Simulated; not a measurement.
# BeSe (model cell, started as CsCl type): a soft mode frozen in, part 3 of 3

Aim: this structure of BeSe (model cell, started as CsCl type) is to be tested for unstable modes, and one is followed downhill.

DFT PBEsol, scalar-relativistic, plane waves, PAW; PAW set soft_1.

So far. Step 5 (Energy along the mode, all amplitudes (two of the runs …): The lowest of the steps tried is the last one, at 0.6 Å, 517 meV/atom below the parent; the bottom of the well need not coincide with a step. Step 7 (The new phase in its own primitive cell): The largest force component left is 0.68 meV/Å and the pressure is 0.005 GPa, within the tolerances set. The cell now holds 19.17 Å³/atom. The relaxed cell has a = 3.602, c = 5.909 Å (conventional setting).

The structure was built from a prototype and need not be the compound's stable phase.

### 8. Modes of the new phase, k-mesh 6×6×4, occupations fixed

A relaxed structure may still be a saddle point, so its zone-centre modes are computed. The response to a homogeneous field gives the Born charges and the dielectric tensor, and its change with displacement the Raman tensors.

input.yaml

```yaml
crystal:
  lattice:
    - [3.601770941, 0.0, 0.0]
    - [0.0, 3.601770941, 0.0]
    - [0.0, 0.0, 5.9094089264]
  atoms:
    - { symbol: Be, position: [0.5, 0.5, 0.0] }
    - { symbol: Be, position: [0.0, 0.0, 0.0] }
    - { symbol: Se, position: [0.0, 0.5, 0.7719812866] }
    - { symbol: Se, position: [0.5, 0.0, 0.2280187134] }
kpoints:
  mp_grid: { grid: [6, 6, 4] }
hamiltonian:
  xc: pbesol
  pseudopotentials: { kind: paw, paw: { folder: soft_1 }, xc_functional: pbe }
scf:
  occupations: { method: fixed }
output:
  eigenvalues: true
phonons:
  method: dfpt
  dielectric: true
  rigid_motions: translations
  raman: true
```

Run with:

```
dft run input.yaml --threads 4 --pin off --max-ram 10240MiB --backend cpu --events-out ev --progress --plain --runs-dir out
```

Numbers of over 12 decimals in the logs are rounded to 6 here.

The log of the run:

```text
[...]
Crystal: 4 atoms, lattice volume = 76.661 Å³
Basis set: ecut = 420 eV, 1499 PW (Γ), exchange–correlation on 60×60×80 points (8 copies of the dense FFT grid, shifted against one another)
Bands: 22, of which v1, the nominal top of the filled ones, is band 18 counted from 1 (17 counted from 0)
Symmetry: 16 space group operations
k-points: 56 of 144 (irreducible under 2 space group operations, time reversal used)
[...]
SCF iter   1: F=—  HF=-11032.532038 eV  |F-HF|=—  |Δ(HF+E_count)|=         —  Δρ=3.39e-2  dr2=2.36e0  ethr=3.10e-3  ⟨swp⟩=4.7  Hψ=5134  notcnv=0  defer=69
[...]
SCF iter   9: F=-11031.868565 eV  HF=-11031.868565 eV  |F-HF|=9.09e-12  |Δ(HF+E_count)|=  8.00e-11  Δρ=1.33e-7  dr2=8.97e-12  ethr=1.00e-12  ⟨swp⟩=8.5  Hψ=7237  notcnv=0
SCF 1 converged in 9 iterations: F = -11031.868565 eV  dr2 = 8.97e-12
[...]
DFPT response loops at Γ: preconditioner auto → Resta (q_TF=auto, 2.405 Å⁻¹)  ε∞=4.7 (no band partly filled); β = 1.00, the filter's whole step (`scf.mixing.beta` (0.50) is not read by the response loops at its default; to damp them type it under 1.00, their step now; it binds the ground state too); Broyden in place of MSR1
── the response to a field inside a basis, on 12×12×8 k-points: an SCF that follows is theirs, and a resumed run solves both again ──
Bands: 19, of which v1, the nominal top of the filled ones, is band 18 counted from 1 (17 counted from 0)
k-points: 84
[...]
Eigensolver: Dense (84 Hₖ)
SCF iter   1: F=—  HF=-11031.869175 eV  |F-HF|=—  |Δ(HF+E_count)|=         —  Δρ=1.46e-4  dr2=9.50e-6  ethr=1.00e-1
[...]
SCF iter   6: F=-11031.869175 eV  HF=-11031.869175 eV  |F-HF|=1.09e-11  |Δ(HF+E_count)|=  3.00e-10  Δρ=1.80e-7  dr2=8.50e-12  ethr=1.18e-12
SCF 1 converged in 6 iterations: F = -11031.869175 eV  dr2 = 8.50e-12
[...]
WARN: field response: ε∞ stands inside a basis, on 12×12×8 points; the force constants stand on the 6×6×4 k-mesh, whose period is 10.76 times the interband length at k = (0.0000, 0.0000, 0.0000), direct gap 2.676 eV, under 14: take them and everything formed from them as unconverged, and compare with a denser kpoints.mp_grid
SCF converged after 9 iterations
Free energy (F): -11031.868565 eV
[...]
Internal energy: -11031.868565 eV  (E = F + TS)
E sigma→0 (E₀):  -11031.868565 eV
Fermi energy:    5.130199 eV
[...]
--- Band table (eV; the first three rows and the last of 56) ---
  k-point 0: bands = [... 14 lower, 2.3142, 4.7686, 5.1302, 5.1302, 7.8064, 9.0849, 9.2848, 9.8366]
  k-point 1: bands = [... 14 lower, 2.3511, 4.0177, 5.0187, 5.0187, 7.9311, 9.1515, 9.7378, 10.1471]
  k-point 2: bands = [... 14 lower, 2.3903, 3.1472, 4.9087, 4.9087, 8.0844, 9.2497, 9.6081, 10.9706]
  k-point 55: bands = [... 14 lower, 1.8129, 1.8129, 2.1619, 2.1619, 9.6328, 9.6328, 11.6615, 11.6615]
--- Phonons (Γ-DFPT): 4 representative perturbations + reference, on 56 of 144 k-points (Σ response iterations 13) ---
  k mesh reduced under 2 symmetry operations, with k and −k counted as one. Each operation leaves every solved perturbation unchanged. A smaller set is not considered because the run solves the response to a homogeneous field
  ASR residual: 1.991e-5 → 0.000e0 eV/Å²; symmetrization residual: 1.002e-6 eV/Å²
  ASR residual per site (eV/Å²): 1.99e-5 1.99e-5 1.98e-5 1.98e-5
  Γ frequencies (cm⁻¹): 0.00 0.00 0.00 130.17 130.17 210.97 392.08 392.08 435.61 484.05 484.05 616.08
  ε∞ (high-frequency dielectric tensor):
        5.604532     0.000000     0.000000
        0.000000     5.604532     0.000000
        0.000000     0.000000     4.044395
  ε⁰ (static dielectric tensor: ions relaxed, cell fixed):
        8.665554    -0.000000    -0.000000
       -0.000000     8.665554    -0.000000
       -0.000000    -0.000000     4.137077
  ε⁰ − ε∞ (ionic part):
        3.061022    -0.000000    -0.000000
       -0.000000     3.061022    -0.000000
       -0.000000    -0.000000     0.092681
  softest optical mode at Γ: 130.17 cm⁻¹; the repairs (sum rule, projections) moved no ω² at Γ by more than (0.98 cm⁻¹)²
  Born effective charges Z* (e; rows j = field, columns β = displacement):
    site 0:
         1.72195   -0.00000   -0.00000
        -0.00000    1.72195    0.00000
         0.00000   -0.00000    0.47081
    site 1:
         1.72195   -0.00000    0.00000
        -0.00000    1.72195    0.00000
        -0.00000    0.00000    0.47081
    site 2:
        -1.72195    0.00000   -0.00000
         0.00000   -1.72195    0.00000
         0.00000    0.00000   -0.47081
    site 3:
        -1.72195    0.00000    0.00000
         0.00000   -1.72195   -0.00000
         0.00000    0.00000   -0.47081
  Z* charge neutrality: 3.038e-3 e pre-enforcement
  solved inside a basis spanned on kpoints, on 12×12×8 k-points transformed towards the longest dipole: ε∞ is read to err by 1.6e-2, Z* by 1.8e-2 e (field_mesh: kpoints solves on kpoints); Z* is corrected for what the basis lacks
  Raman tensors (in the event stream and the table raman_tensors.tsv): an entry may err by 1.4e0 Å², one of the second-order susceptibility by 1.1e-19 pm/V (basis, points and sum rule); their sum over the sites missed zero by 1.776e-15 Å² ahead of its enforcement
  optical modes at Γ without the LO–TO term, one row a degenerate level:
      ω (cm⁻¹)  modes    IR ((D/Å)²/amu)  static Raman (Å⁴/amu)  depolarisation
        130.17      2             0.0000                15.7629           0.750
        210.97      1             0.0000               113.0639           0.047
        392.08      2            33.8270                 0.0000               —
        435.61      1             0.0000                36.9779           0.750
        484.05      2             0.0000                 4.6388           0.750
        616.08      1             1.2644                 0.0000               —
  optical modes at Γ + LO–TO along q̂ = [1.0000, 0.0000, 0.0000]:
      ω (cm⁻¹)  modes    IR ((D/Å)²/amu)  static Raman (Å⁴/amu)  depolarisation
        130.17      2             0.0000                15.7629           0.750
        210.97      1             0.0000               113.0639           0.047
        392.08      1            16.9135                 0.0000               —
        435.61      1             0.0000                36.9779           0.750
        484.05      2             0.0000                 4.6388           0.750
        487.53      1            16.9135                 0.0000               —
        616.08      1             1.2644                 0.0000               —
  optical modes at Γ + LO–TO along q̂ = [0.0000, 1.0000, 0.0000]:
      ω (cm⁻¹)  modes    IR ((D/Å)²/amu)  static Raman (Å⁴/amu)  depolarisation
        130.17      2             0.0000                15.7629           0.750
        210.97      1             0.0000               113.0639           0.047
        392.08      1            16.9135                 0.0000               —
        435.61      1             0.0000                36.9779           0.750
        484.05      2             0.0000                 4.6388           0.750
        487.53      1            16.9135                 0.0000               —
        616.08      1             1.2644                 0.0000               —
  optical modes at Γ + LO–TO along q̂ = [0.0000, 0.0000, 1.0000]:
      ω (cm⁻¹)  modes    IR ((D/Å)²/amu)  static Raman (Å⁴/amu)  depolarisation
        130.17      2             0.0000                15.7629           0.750
        210.97      1             0.0000               113.0639           0.047
        392.08      2            33.8270                 0.0000               —
        435.61      1             0.0000                36.9779           0.750
        484.05      2             0.0000                 4.6388           0.750
        623.10      1             1.2644                 0.0000               —
```

It took 3.1 min on 4 threads of Intel Xeon Platinum 8488C (Sapphire Rapids), shared host; peak memory 1.7 GiB.

This step gave:

- sum-rule residual before enforcement: 1.99e-5 eV/Å²
- miss of the charge sum rule: 0.003038 e
- estimated error of the dielectric tensor: 0.01631
- estimated error of the Born charges: 0.01761 e
- point group: 4/mmm
- highest optical mode at the zone centre (no LO-TO term): 616.1 cm⁻¹
- lowest optical zone-centre mode: 130.2 cm⁻¹
- mean high-frequency dielectric constant: 5.084
- largest Born charge (third of the trace): 1.305 e
- mean static dielectric constant: 7.156
- top of the zone-centre spectrum with the field: 623.1 cm⁻¹

Patterns of degenerate modes are one choice out of their space. The modes at Γ (shares of kinetic energy by element, %):

```csv
mode,frequency (cm⁻¹),symmetry,Be %,Se %
1,0.0,acoustic,10,90
2,0.0,acoustic,10,90
3,0.0,acoustic,10,90
4,130.2,Eg,3,97
5,130.2,Eg,3,97
6,211.0,A1g,0,100
7,392.1,Eu,90,10
8,392.1,Eu,90,10
9,435.6,B1g,100,0
10,484.1,Eg,97,3
11,484.1,Eg,97,3
12,616.1,A2u,90,10
```

Displacements in mode 4 (130.2 cm⁻¹), the largest set to 1:
```
Be1  0.01  0.51  0.00
Be2 -0.01 -0.51  0.00
Se3  0.02 -1.00  0.00
Se4 -0.02  1.00  0.00
```

Displacements in mode 9 (435.6 cm⁻¹), the largest set to 1:
```
Be1  0.00  0.00  1.00
Be2  0.00  0.00 -1.00
Se3  0.00  0.00  0.00
Se4  0.00  0.00  0.00
```

Optical modes at the zone centre, without and with the macroscopic field of the longitudinal modes; each column is sorted by frequency, so a row need not hold one and the same mode. Modes with and without the field, by row:

```csv
rank among optical modes,no field (cm⁻¹),"q along (1, 0, 0) (cm⁻¹)","q along (0, 0, 1) (cm⁻¹)"
1,130.2,130.2,130.2
2,130.2,130.2,130.2
3,211,211,211
4,392.1,392.1,392.1
5,392.1,435.6,392.1
6,435.6,484.1,435.6
7,484.1,484.1,484.1
8,484.1,487.5,484.1
9,616.1,616.1,623.1
```

Born charge (rows field, columns displacement) (e), principal values of the symmetric part by kind of site:

```csv
atom,atoms with these values,low,middle,high,mean
Be1,2,0.47,1.72,1.72,1.30
Se3,2,-1.72,-1.72,-0.47,-1.30
```

In full for Be1:

```
1.72 0.00 0.00
0.00 1.72 0.00
0.00 0.00 0.47
```

High-frequency dielectric tensor:

```
5.60 0.00 0.00
0.00 5.60 0.00
0.00 0.00 4.04
```

Static dielectric tensor (ions relaxed, fixed cell):

```
8.67 0.00 0.00
0.00 8.67 0.00
0.00 0.00 4.14
```

Transverse modes. Infrared lines, with heights relative to the strongest:

```csv
position (cm⁻¹),label,relative intensity
130,Eg,0.0
211,A1g,0.0
392,Eu,100
436,B1g,0.0
484,Eg,0.0
616,A2u,3.7
```

Activity x (w_L - w)^4 (n + 1)/w, 532 nm, 300 K; modes without the macroscopic field alone. Lines of the Raman spectrum (strongest = 100):

```csv
position (cm⁻¹),label,relative intensity
130,Eg,32
211,A1g,100
392,Eu,0.0
436,B1g,11
484,Eg,1.2
616,A2u,0.0
```

Before it was imposed, the acoustic sum rule was missed by 2.0e-5 eV/Å² and the charge sum rule by 0.0030 e. Small misses are needed for a sound result but don't prove that mesh and cutoff are converged. The lowest optical mode is real, 130 cm⁻¹.

The log warns of the k mesh: “the force constants stand on the 6×6×4 k-mesh, whose period is 10.76 times the interband length at k = (0.0000, 0.0000, 0.0000), direct gap 2.676 eV, under 14: take them and everything formed from them as unconverged”.

### 9. Results

| Quantity | Value |
| --- | --- |
| unstable mode of the parent | q = (0, -0.5, -0.5), 295i cm⁻¹ |
| depth at the lowest point sampled | 517 meV/atom |
| largest atomic shift at that point | 0.6 Å |
| space group reached (within 0.01 Å) | P4/nmm |
| energy gained over the parent (first relaxation, on the mesh of the frozen mode) | 1144 meV/atom |
| volume per atom, phase reached | 19.2 Å³ |
| gap on the k-mesh, phase reached | 2.68 eV |
| lowest optical zone-centre mode, phase reached | 130 cm⁻¹ |
| highest optical mode at the zone centre (no LO-TO term), phase reached | 616 cm⁻¹ |

What this shows: Along this mode the structure falls into P4/nmm, 1144 meV/atom below the parent. At the parent's cell the well is 517.1 meV/atom deep on the steps tried, with its lowest point at a shift of 0.6 Å. That is the last step tried, so the steps alone don't bracket the bottom of the well. Relaxing atoms and cell changes the gain by +626.50 meV/atom against the lowest step (energies at zero smearing). The new phase has no imaginary mode at the zone centre of its cell; other wavevectors were not checked. Of the 2 patterns followed to their end from this parent, this one reaches the lowest energy. Each path keeps the symmetry of its pattern, so a lower phase may lie along a pattern not tried. With the field response the log warns that the k mesh is coarse for the force constants too, so the frequencies may not be converged. With no gap, or one that is small against the smearing, the frequencies hang on the k mesh and the smearing, most of all near Kohn anomalies. The PAW files were made for PBE and serve the other functionals too. The starting cell was built on a prototype and not taken from a measurement, so the phase need not exist.

[Logs are printed without paths, hosts, clocks, repeated set-up lines and the standing remarks that a program may print on its own settings, such as how far it seeks lower states.]

[Hosts, paths, dates, database ids (printed as entryN), source tags and the programs' standing remarks are cut or masked in the printed files.]
